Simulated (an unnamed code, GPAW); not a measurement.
# Ballistic transport through tolane-4,4'-dithiol between two Pt chains, from relaxation to T(E)

Aim: the conductance of tolane-4,4'-dithiol between two Pt chains after relaxation, and whether geometry, basis or functional moves it most.

Main program and level: GPAW 26.7.0 and the unnamed code; unnamed-code plane waves; relaxation of the junction with the lead ends held; PAW set soft_1, in the first sound run; inputs show where later runs differ.

Most raw output is cut from this account.

## (1) The structure

The cell holds 40 atoms: 16 Pt, 2 S, 8 H and 14 C. Cell: a = 12.448 Å, b = 13.693 Å, c = 51.225 Å, α = 90.0°, β = 90.0°, γ = 90.0°. Regions: left lead, 8 atoms (8 Pt); channel, 24 atoms (2 S, 8 H and 14 C); right lead, 8 atoms (8 Pt). Vacuum lies along a and b. The structure is stacked along c, and the current runs across the ab planes.

## (2) Relaxation

Transmission follows bond lengths closely, so the atoms between the held lead ends are relaxed first, from a slightly shaken start that lets symmetry break.

The input, input.yaml:

```yaml
crystal:
  lattice:
    - [12.4480327154, 0.0, 0.0]
    - [0.0, 13.6929575006, 0.0]
    - [0.0, 0.0, 51.2245627653]
  atoms:
    - { symbol: Pt, position: [0.5, 0.5, 0.0234262614] }
    - { symbol: Pt, position: [0.5, 0.5, 0.0702787843] }
    - { symbol: Pt, position: [0.5, 0.5, 0.1171313072] }
    - { symbol: Pt, position: [0.5, 0.5, 0.1639838301] }
    - { symbol: Pt, position: [0.5, 0.5, 0.210836353] }
    - { symbol: Pt, position: [0.5, 0.5, 0.2576888759] }
    - { symbol: Pt, position: [0.4972475354, 0.4976571827, 0.304097906] }
    - { symbol: Pt, position: [0.501852481, 0.4977259797, 0.3507930169] }
[... 28 atom lines left out ...]
    - { symbol: Pt, position: [0.5, 0.5, 0.8360161699] }
    - { symbol: Pt, position: [0.5, 0.5, 0.8828686928] }
    - { symbol: Pt, position: [0.5, 0.5, 0.9297212157] }
    - { symbol: Pt, position: [0.5, 0.5, 0.9765737386] }
kpoints:
  mp_grid: { grid: [1, 1, 2] }
hamiltonian:
  xc: pbe
  pseudopotentials: { kind: paw, paw: { folder: soft_1 } }
scf:
  occupations: { method: fermi_dirac, width: 0.1 }
relax:
  f_tol: 0.03
  max_steps: 80
  constraints: [{ sites: [0, 1, 2, 3, 4, 5, 34, 35, 36, 37, 38, 39] }]
```

On the command line:

```console
$ dft run input.yaml --threads 4 --pin off --max-ram 8192MiB --backend cpu --events-out ev --progress --plain --runs-dir out
```

It took 41 min on 4 threads of Intel Xeon Platinum 8375C at 2.90GHz (Ice Lake), shared host; peak memory 7.6 GiB; 2.6 h of CPU time.

Relaxation path (22 of 39):

| step | energy less that of the first step (eV) | largest force component (eV/Å) |
| --- | --- | --- |
| 1 | 0.0000 | 10.2433 |
| 3 | -1.7723 | 0.7786 |
| 5 | -2.1100 | 0.2617 |
| 6 | -2.2526 | 0.2245 |
| 8 | -2.4722 | 0.1648 |
| 10 | -2.5676 | 0.1906 |
| 12 | -2.5991 | 0.0772 |
| 14 | -2.6167 | 0.1302 |
| 15 | -2.6229 | 0.0955 |
| 17 | -2.6331 | 0.1187 |
| 19 | -2.6489 | 0.1156 |
| 21 | -2.6705 | 0.1475 |
| 23 | -2.7049 | 0.1445 |
| 25 | -2.7329 | 0.1334 |
| 26 | -2.7450 | 0.0497 |
| 28 | -2.7556 | 0.0827 |
| 30 | -2.7618 | 0.0826 |
| 32 | -2.7672 | 0.0845 |
| 34 | -2.7707 | 0.0438 |
| 35 | -2.7728 | 0.0353 |
| 37 | -2.7754 | 0.0426 |
| 39 | -2.7760 | 0.0169 |

The atoms that moved most (Å):

| atom | dx | dy | dz | length |
| --- | --- | --- | --- | --- |
| H23 | 1.427 | 2.510 | -0.511 | 2.932 |
| H29 | 1.572 | 2.363 | -0.554 | 2.892 |
| H13 | -0.350 | 2.368 | 0.135 | 2.398 |
| H19 | -0.188 | 2.128 | 0.128 | 2.140 |
| C14 | -0.346 | 1.949 | 0.114 | 1.983 |
| C25 | 0.796 | 1.782 | -0.316 | 1.977 |
| C27 | 0.904 | 1.716 | -0.294 | 1.962 |
| S9 | -0.648 | 1.808 | 0.167 | 1.928 |

This step gave:

```yaml
free_energy: -205797.0944 eV
smearing_term_ts: 1.093 eV
symmetry_operations: 1
```

The relaxation lowered the energy of the cell by 2.78 eV.

## (3) Plane waves, PBE

A plane-wave run comes first: its basis does not favour the atoms, so it serves as the reference for the orbital bases.

This step: unnamed-code plane waves; Landauer transmission by layers, zero bias; PAW set soft_1 (unnamed code).

The input, input.yaml:

```yaml
crystal:
  lattice:
    - [12.4480327154, 0.0, 0.0]
    - [0.0, 13.6929575006, 0.0]
    - [0.0, 0.0, 51.2245627653]
  atoms:
    - { symbol: Pt, position: [0.5, 0.5, 0.0234262614] }
    - { symbol: Pt, position: [0.5, 0.5, 0.0702787843] }
    - { symbol: Pt, position: [0.5, 0.5, 0.1171313072] }
    - { symbol: Pt, position: [0.5, 0.5, 0.1639838301] }
    - { symbol: Pt, position: [0.5, 0.5, 0.210836353] }
    - { symbol: Pt, position: [0.5, 0.5, 0.2576888759] }
    - { symbol: Pt, position: [0.3919636948, 0.4871827425, 0.2959884271] }
    - { symbol: Pt, position: [0.4379632644, 0.5081503742, 0.341445696] }
[... 28 atom lines left out ...]
    - { symbol: Pt, position: [0.5, 0.5, 0.8360161699] }
    - { symbol: Pt, position: [0.5, 0.5, 0.8828686928] }
    - { symbol: Pt, position: [0.5, 0.5, 0.9297212157] }
    - { symbol: Pt, position: [0.5, 0.5, 0.9765737386] }
kpoints:
  mp_grid: { grid: [1, 1, 2] }
hamiltonian:
  xc: pbe
  pseudopotentials: { kind: paw, paw: { folder: soft_1 } }
scf:
  occupations: { method: fermi_dirac, width: 0.1 }
output:
  transmission:
    leads: [[0, 1]]
    e_range: [-2, 2]
    de: 0.025
    kmesh: [1, 1]
    reduced_basis: true
  write_potential: true
  write_density: true
  volumetric_format: npy
```

Run time: 3.9 min. Hardware: 4 threads; peak memory 7.4 GiB.

The run ended with an error after its SCF cycle had converged; no result of it is taken.

The program's message: “Error: transmission: the layers need 7.84 GiB and 6.68 GiB are left: raise the memory limit; a lower cutoff, a narrower range of energies or a smaller cross-section takes less, and so, most of all in …”

## (4) GPAW, dzp

Localised orbitals split the wire into layers that couple to their neighbours alone, which is what the Green's function method needs; double zeta with polarisation is the usual level for numbers.

This step: GPAW LCAO, PAW setups; Landauer transmission from Green's functions with principal layers (ASE), zero bias (GPAW 26.7.0).

The input, run.py:

```python
import json
import numpy as np
from ase import Atoms
from ase.transport.calculators import TransportCalculator
from gpaw import GPAW, FermiDirac
from gpaw.lcao.tools import get_lcao_hamiltonian
from scipy.linalg import eigh

# The junction with lead layers at both ends, along the third cell vector
device = Atoms(
    ['Pt', 'Pt', 'Pt', 'Pt', 'Pt', 'Pt', 'Pt', 'Pt', 'S', 'H', 'C', 'C', 'H', 'C', 'C', 'H', 'C', 'C', 'H', 'C', 'C', 'C', 'H', 'H', 'C', 'C', 'C', 'C', 'H', 'H', 'C', 'S', 'Pt', 'Pt', 'Pt', 'Pt', 'Pt', 'Pt', 'Pt', 'Pt'],
    positions=[
        [6.22402, 6.84648, 1.20000],
        [6.22402, 6.84648, 3.60000],
        [6.22402, 6.84648, 6.00000],
        [6.22402, 6.84648, 8.40000],
        [6.22402, 6.84648, 10.80000],
        [6.22402, 6.84648, 13.20000],
        [4.87918, 6.67097, 15.16188],
        [5.45178, 6.95808, 17.49041],
        [4.24799, 7.12183, 19.28596],
        [6.97540, 6.39587, 20.48698],
        [4.89720, 6.86322, 20.89752],
        [6.22637, 6.54546, 21.26446],
        [2.91243, 7.27685, 21.66932],
        [3.94318, 7.03997, 21.93494],
        [6.58106, 6.42583, 22.60004],
        [7.61020, 6.18240, 22.86282],
        [4.29950, 6.92897, 23.26547],
        [5.63352, 6.62132, 23.64467],
        [3.54971, 7.07792, 24.04175],
        [5.98223, 6.52124, 25.00927],
        [6.24095, 6.45516, 26.21182],
        [6.59593, 6.37463, 27.57626],
        [8.63015, 5.73445, 27.17663],
        [4.66387, 6.97838, 28.36081],
        [7.90788, 5.98229, 27.95370],
        [5.67886, 6.67982, 28.62191],
        [8.27620, 5.90898, 29.28356],
        [6.05014, 6.61469, 29.95700],
        [9.28912, 5.60386, 29.54786],
        [5.32769, 6.86065, 30.73518],
        [7.36322, 6.23442, 30.32202],
        [8.06497, 6.15492, 31.93056],
        [6.94258, 6.60205, 33.73035],
        [7.29262, 6.03655, 36.05231],
        [6.22402, 6.84648, 38.02456],
        [6.22402, 6.84648, 40.42456],
        [6.22402, 6.84648, 42.82456],
        [6.22402, 6.84648, 45.22456],
        [6.22402, 6.84648, 47.62456],
        [6.22402, 6.84648, 50.02456]],
    cell=[[12.44803, 0.0, 0.0], [0.0, 13.69296, 0.0], [0.0, 0.0, 51.22456]],
    pbc=True)

# One principal layer of the lead: the first 5 atoms of the device
lead = Atoms(
    ['Pt', 'Pt', 'Pt', 'Pt', 'Pt'],
    positions=[
        [6.22402, 6.84648, 1.20000],
        [6.22402, 6.84648, 3.60000],
        [6.22402, 6.84648, 6.00000],
        [6.22402, 6.84648, 8.40000],
        [6.22402, 6.84648, 10.80000]],
    cell=[[12.44803, 0.0, 0.0], [0.0, 13.69296, 0.0], [0.0, 0.0, 12.0]],
    pbc=True)

settings = dict(mode='lcao', basis='dzp', xc='PBE', h=0.2,
                occupations=FermiDirac(0.1), maxiter=250,
                mixer=dict(beta=0.1, nmaxold=8, weight=100.0),
                convergence=dict(density=0.0001))
energies = np.arange(-2, 2 + 1e-9, 0.025)
eta = 0.0001
n1, n2 = 1, 1
# k and -k transmit alike, so half of the mesh across the current serves
mesh = [(i, j) for i in range(n1) for j in range(n2) if (i, j) <= (-i % n1, -j % n2)]
weights = np.array([1 if (i, j) == (-i % n1, -j % n2) else 2 for i, j in mesh]) / (n1 * n2)

# [... helper functions left out ...]
fermi_lead = ground_state(lead, (1, 1, 10), 'lead.txt')
fermi_device = ground_state(device, (1, 1, 2), 'device.txt')
# [... loop over the mesh left out, but for ...]
        # Shift the lead onto the potential of the device's first layer
        shift = ((H[:, 0, 0] - H0[:, 0, 0]) / S0[0, 0]).real.mean()
# [...]
kT = 8.617333e-5 * 300
bias = [0.1, 0.2, 0.5, 1.0, 1.5, 2.0]
# [... integrals and printing left out ...]
```

On the command line:

```console
$ OMP_NUM_THREADS=1 OPENBLAS_NUM_THREADS=1 python run.py
```

Numbers from this step:

- conductance: 0.8548 G₀
- thermopower: 2.963 μV/K
- largest coupling past the next principal layer: 8.09e-6 eV
- largest misfit of the first principal layer: 0.1029 eV
- shift that aligns the lead: -0.006067 eV
- basis functions of the junction: 680
- basis functions of a principal layer: 135
- transmission at the Fermi level (one spin): 0.9518

One spin. Table of transmission, zone mean by energy, zero at the Fermi level:

| energy (eV) | transmission, zone mean |
| --- | --- |
| -2.000 | 0.764 |
| -1.900 | 0.761 |
| -1.800 | 0.752 |
| -1.700 | 0.722 |
| -1.600 | 0.788 |
| -1.575 | 0.794 |
| -1.500 | 0.598 |
| -1.400 | 0.404 |
| -1.300 | 0.549 |
| -1.200 | 0.889 |
| -1.100 | 0.0991 |
| -1.000 | 0.0888 |
| -0.900 | 0.122 |
| -0.800 | 0.165 |
| -0.700 | 0.172 |
| -0.600 | 0.204 |
| -0.500 | 0.257 |
| -0.400 | 0.604 |
| -0.325 | 0.879 |
| -0.300 | 0.877 |
| -0.200 | 0.352 |
| -0.100 | 0.540 |
| -0.025 | 0.993 |
| 0.000 | 0.952 |
| 0.100 | 0.653 |
| 0.200 | 0.991 |
| 0.300 | 0.139 |
| 0.400 | 0.0170 |
| 0.500 | 0.00480 |
| 0.600 | 0.00201 |
| 0.700 | 0.00111 |
| 0.800 | 4.4e-4 |
| 0.900 | 1.6e-4 |
| 1.000 | 7.2e-5 |
| 1.100 | 3.7e-5 |
| 1.200 | 2.1e-5 |
| 1.300 | 1.4e-5 |
| 1.400 | 1.0e-5 |
| 1.500 | 8.5e-6 |
| 1.600 | 8.0e-6 |
| 1.700 | 8.6e-6 |
| 1.800 | 1.1e-5 |
| 1.900 | 1.7e-5 |
| 2.000 | 4.2e-5 |

Not self-consistent under bias; the bias window is split evenly. The current through one cell, from the zero-bias transmission by bias:

| bias (V) | current through one cell, from the zero-bias transmission (μA) |
| --- | --- |
| 0.100 | 6.42 |
| 0.200 | 12.0 |
| 0.500 | 26.0 |
| 1.000 | 39.8 |
| 1.500 | 43.8 |
| 2.000 | 46.4 |

Table of transmission of the three most open eigenchannels by energy, zero at the Fermi level:

| energy (eV) | channel 1 | channel 2 | channel 3 |
| --- | --- | --- | --- |
| -2.000 | 0.764 | 6.4e-5 | 2.5e-11 |
| -1.800 | 0.752 | 1.0e-4 | 8.1e-10 |
| -1.600 | 0.787 | 8.4e-4 | 1.7e-8 |
| -1.400 | 0.404 | 6.2e-5 | 1.6e-8 |
| -1.200 | 0.889 | 6.9e-6 | 4.7e-8 |
| -1.000 | 0.0888 | 6.3e-6 | 3.8e-8 |
| -0.800 | 0.165 | 1.1e-5 | 2.4e-8 |
| -0.600 | 0.204 | 9.7e-6 | 1.5e-8 |
| -0.400 | 0.604 | 8.2e-6 | 9.7e-9 |
| -0.200 | 0.352 | 2.4e-6 | 3.0e-9 |
| 0.000 | 0.952 | 2.8e-6 | 1.9e-10 |
| 0.200 | 0.991 | 1.8e-6 | 4.8e-11 |
| 0.400 | 0.0170 | 1.2e-6 | 6.0e-12 |
| 0.600 | 0.00201 | 8.1e-7 | 1.4e-12 |
| 0.800 | 4.4e-4 | 0 | 0 |
| 1.000 | 7.2e-5 | 0 | 0 |

Couplings past the next layer reach 8.1e-6 eV, small enough to drop; the matrix elements of the cell's first layer differ from the bulk lead's by up to 0.10 eV. That layer keeps its own values in the calculation, and only beyond it is the lead taken as perfect. The Fermi levels of lead and junction count from different zeros of potential, one for each periodic cell; with both set to zero, the small remaining shift is what aligns them. Without spin-orbit coupling, which is large for these atoms, channel counts and T are those of the scalar-relativistic bands. By hand: G = 0.8548 × 77.48 μS = 66.2 μS, a resistance of 15.1 kΩ; at 0.1 V a linear junction would pass 6.62 μA, and the integral over the bias window gives 6.42 μA. Mott's formula, S = -(π²/3)(k_B²T/e) d ln T/dE, has the prefactor 7.33 μV/K·eV at 300 K; T = 0.9926 at -0.025 eV and 0.8374 at 0.025 eV give a slope of -3.40 per eV and S = 24.9 μV/K, beside 2.96 μV/K from the thermal integral, which interpolates the same grid.

## (5) Single-zeta polarised basis

One radial function a shell plus polarisation makes the matrices smaller; the question is what that costs.

Edit run.py of step 4 so:

```diff
@@ -67,3 +67,3 @@
 
-settings = dict(mode='lcao', basis='dzp', xc='PBE', h=0.2,
+settings = dict(mode='lcao', basis='szp(dzp)', xc='PBE', h=0.2,
                 occupations=FermiDirac(0.1), maxiter=250,
```

Numbers from this step:

* conductance: 0.8379 G₀
* thermopower: 6.219 μV/K
* largest coupling past the next principal layer: 8.13e-6 eV
* largest misfit of the first principal layer: 0.1218 eV
* shift that aligns the lead: -0.002106 eV
* basis functions of the junction: 416
* basis functions of a principal layer: 75
* transmission at the Fermi level (one spin): 0.8532

One spin. The transmission, zone mean by energy, zero at the Fermi level:

energy (eV), transmission, zone mean and a bar:
```
   -2.000      0.730 ######################
   -1.900      0.788 ########################
   -1.800      0.843 #########################
   -1.700      0.888 ###########################
   -1.600      0.918 ############################
   -1.500      0.982 ##############################
   -1.400      0.939 ############################
   -1.350      0.994 ##############################
   -1.300      0.874 ##########################
   -1.200      0.101 ###
   -1.100      0.025 #
   -1.000      0.025 #
   -0.900      0.043 #
   -0.800      0.073 ##
   -0.700      0.100 ###
   -0.600      0.143 ####
   -0.500      0.206 ######
   -0.400      0.584 ##################
   -0.300      0.868 ##########################
   -0.200      0.314 #########
   -0.100      0.645 ###################
   -0.050      0.985 ##############################
    0.000      0.853 ##########################
    0.100      0.810 ########################
    0.150      0.986 ##############################
    0.200      0.447 #############
    0.300      0.039 #
    0.400      0.007 
    0.500      0.003 
    0.600      0.001 
    0.700      0.001 
    0.800      0.000 
    0.900      0.000 
    1.000      0.000 
    1.100      0.000 
    1.200      0.000 
    1.300      0.000 
    1.400      0.000 
    1.500      0.000 
    1.600      0.000 
    1.700      0.000 
    1.800      0.003 
    1.825      0.762 #######################
    1.900      0.000 
    2.000      0.000
```

Not self-consistent under bias; the bias window is split evenly. Table of current through one cell, from the zero-bias transmission by bias:

| bias (V) | current through one cell, from the zero-bias transmission (μA) |
| --- | --- |
| 0.100 | 6.42 |
| 0.200 | 12.4 |
| 0.500 | 24.8 |
| 1.000 | 36.3 |
| 1.500 | 39.1 |
| 2.000 | 40.1 |

Table of transmission of the three most open eigenchannels by energy, zero at the Fermi level:

| energy (eV) | channel 1 | channel 2 | channel 3 |
| --- | --- | --- | --- |
| -2.000 | 0.730 | 1.1e-5 | 7.9e-10 |
| -1.900 | 0.788 | 1.3e-5 | 1.4e-9 |
| -1.800 | 0.843 | 1.9e-5 | 2.8e-9 |
| -1.700 | 0.888 | 3.7e-5 | 6.5e-9 |
| -1.600 | 0.918 | 1.4e-4 | 1.7e-8 |
| -1.500 | 0.982 | 4.2e-4 | 4.4e-8 |
| -1.400 | 0.938 | 5.9e-5 | 2.4e-8 |
| -1.300 | 0.874 | 7.7e-6 | 1.4e-8 |
| -1.200 | 0.101 | 4.3e-6 | 2.4e-8 |
| -1.100 | 0.0252 | 3.2e-6 | 1.1e-7 |
| -1.000 | 0.0252 | 3.0e-6 | 2.1e-7 |
| -0.900 | 0.0431 | 3.0e-6 | 8.3e-8 |
| -0.800 | 0.0731 | 5.2e-6 | 4.3e-8 |
| -0.700 | 0.0999 | 7.7e-6 | 3.1e-8 |
| -0.600 | 0.143 | 8.5e-6 | 2.4e-8 |
| -0.500 | 0.206 | 1.0e-5 | 1.8e-8 |
| -0.400 | 0.584 | 8.4e-6 | 1.2e-8 |
| -0.300 | 0.868 | 8.3e-6 | 1.3e-8 |
| -0.200 | 0.314 | 2.8e-6 | 1.3e-8 |
| -0.100 | 0.645 | 2.4e-6 | 5.5e-10 |
| 0.000 | 0.853 | 2.2e-6 | 1.6e-10 |
| 0.100 | 0.810 | 1.7e-6 | 5.5e-11 |
| 0.200 | 0.447 | 1.4e-6 | 1.7e-11 |
| 0.300 | 0.0393 | 1.1e-6 | 4.4e-12 |
| 0.400 | 0.00729 | 8.2e-7 | 2.7e-12 |
| 0.500 | 0.00256 | 6.5e-7 | 1.3e-12 |
| 0.600 | 0.00126 | 4.4e-7 | 0 |
| 0.700 | 8.4e-4 | 0 | 0 |
| 0.800 | 3.9e-4 | 0 | 0 |
| 0.900 | 1.9e-4 | 0 | 0 |
| 1.000 | 1.0e-4 | 0 | 0 |
| 1.100 | 6.4e-5 | 0 | 0 |
| 1.200 | 4.5e-5 | 0 | 0 |
| 1.300 | 3.7e-5 | 0 | 0 |
| 1.400 | 3.4e-5 | 0 | 0 |
| 1.500 | 3.9e-5 | 0 | 0 |
| 1.600 | 5.8e-5 | 0 | 0 |
| 1.700 | 1.4e-4 | 0 | 0 |
| 1.800 | 0.00298 | 0 | 0 |
| 1.900 | 2.7e-4 | 0 | 0 |
| 2.000 | 4.3e-5 | 0 | 0 |

The conductance, 0.838 G₀, lies 2.0 % below that of the dzp run.

## (6) Minimal basis

One function for each valence shell of the setup, as for a first survey of a large system.

Edit run.py of step 5 so:

```diff
@@ -67,3 +67,3 @@
 
-settings = dict(mode='lcao', basis='szp(dzp)', xc='PBE', h=0.2,
+settings = dict(mode='lcao', basis='sz(dzp)', xc='PBE', h=0.2,
                 occupations=FermiDirac(0.1), maxiter=250,
```

This step gave:

```
conductance                                             : 0.8802 G₀
largest coupling past the next principal layer          : 8.11e-6 eV
largest misfit of the first principal layer             : 0.05469 eV
shift that aligns the lead                              : 7.82e-4 eV
basis functions of the junction                         : 264
basis functions of a principal layer                    : 60
transmission at the Fermi level (one spin)              : 0.8964
open channels of the lead at the Fermi level (one spin) : 4
```

One spin. Transmission, zone mean against energy, zero at the Fermi level:

| energy (eV) | transmission, zone mean |
| --- | --- |
| -2.000 | 0.870 |
| -1.800 | 0.966 |
| -1.600 | 0.997 |
| -1.400 | 0.964 |
| -1.200 | 0.0753 |
| -1.000 | 0.0120 |
| -0.800 | 0.0275 |
| -0.600 | 0.0616 |
| -0.400 | 0.314 |
| -0.300 | 0.748 |
| -0.200 | 0.297 |
| -0.025 | 0.981 |
| 0.000 | 0.896 |
| 0.100 | 0.983 |
| 0.200 | 0.173 |
| 0.400 | 0.00388 |
| 0.600 | 7.9e-4 |
| 0.800 | 3.0e-4 |
| 1.000 | 9.3e-5 |
| 1.200 | 4.4e-5 |
| 1.400 | 3.5e-5 |
| 1.600 | 6.8e-5 |
| 1.800 | 0.0111 |
| 2.000 | 2.0e-5 |

The conductance, 0.880 G₀, lies 3.0 % above that of the dzp run.

## (7) RPBE in the dzp basis: xc = "RPBE"

Back in the dzp basis, the functional changes from PBE to RPBE, to set the spread between functionals beside that between bases.

Edit run.py of step 6 so:

```diff
@@ -67,3 +67,3 @@
 
-settings = dict(mode='lcao', basis='sz(dzp)', xc='PBE', h=0.2,
+settings = dict(mode='lcao', basis='dzp', xc='RPBE', h=0.2,
                 occupations=FermiDirac(0.1), maxiter=250,
```

This step gave:

```
conductance                                    : 0.8582 G₀
thermopower                                    : 3.286 μV/K
largest coupling past the next principal layer : 8.00e-6 eV
largest misfit of the first principal layer    : 0.1023 eV
shift that aligns the lead                     : -0.006245 eV
basis functions of the junction                : 680
basis functions of a principal layer           : 135
transmission at the Fermi level (one spin)     : 0.9480
```

One spin. Table of transmission, zone mean by energy, zero at the Fermi level:

| energy (eV) | transmission, zone mean |
| --- | --- |
| -2.000 | 0.763 |
| -1.900 | 0.759 |
| -1.800 | 0.749 |
| -1.700 | 0.723 |
| -1.600 | 0.691 |
| -1.575 | 0.801 |
| -1.500 | 0.595 |
| -1.400 | 0.391 |
| -1.300 | 0.536 |
| -1.225 | 0.860 |
| -1.200 | 0.859 |
| -1.100 | 0.0951 |
| -1.000 | 0.0931 |
| -0.900 | 0.128 |
| -0.800 | 0.174 |
| -0.700 | 0.182 |
| -0.600 | 0.215 |
| -0.500 | 0.263 |
| -0.400 | 0.654 |
| -0.300 | 0.920 |
| -0.200 | 0.345 |
| -0.100 | 0.556 |
| -0.025 | 0.994 |
| 0.000 | 0.948 |
| 0.100 | 0.666 |
| 0.200 | 0.985 |
| 0.300 | 0.128 |
| 0.400 | 0.0164 |
| 0.500 | 0.00463 |
| 0.600 | 0.00193 |
| 0.700 | 0.00105 |
| 0.800 | 4.4e-4 |
| 0.900 | 1.7e-4 |
| 1.000 | 7.8e-5 |
| 1.100 | 4.0e-5 |
| 1.200 | 2.3e-5 |
| 1.300 | 1.5e-5 |
| 1.400 | 1.1e-5 |
| 1.500 | 9.1e-6 |
| 1.600 | 8.4e-6 |
| 1.700 | 8.9e-6 |
| 1.800 | 1.1e-5 |
| 1.900 | 1.7e-5 |
| 2.000 | 3.9e-5 |

The conductance, 0.858 G₀, lies 0.4 % above that of the dzp run.

(Continued in part 2 of 2.)

[Logs are printed without paths, hosts, clocks, repeated set-up lines and the standing remarks that a program may print on its own settings, such as how far it seeks lower states.]

[Hosts, paths, dates, database ids (printed as entryN), source tags and the programs' standing remarks are cut or masked in the printed files.]
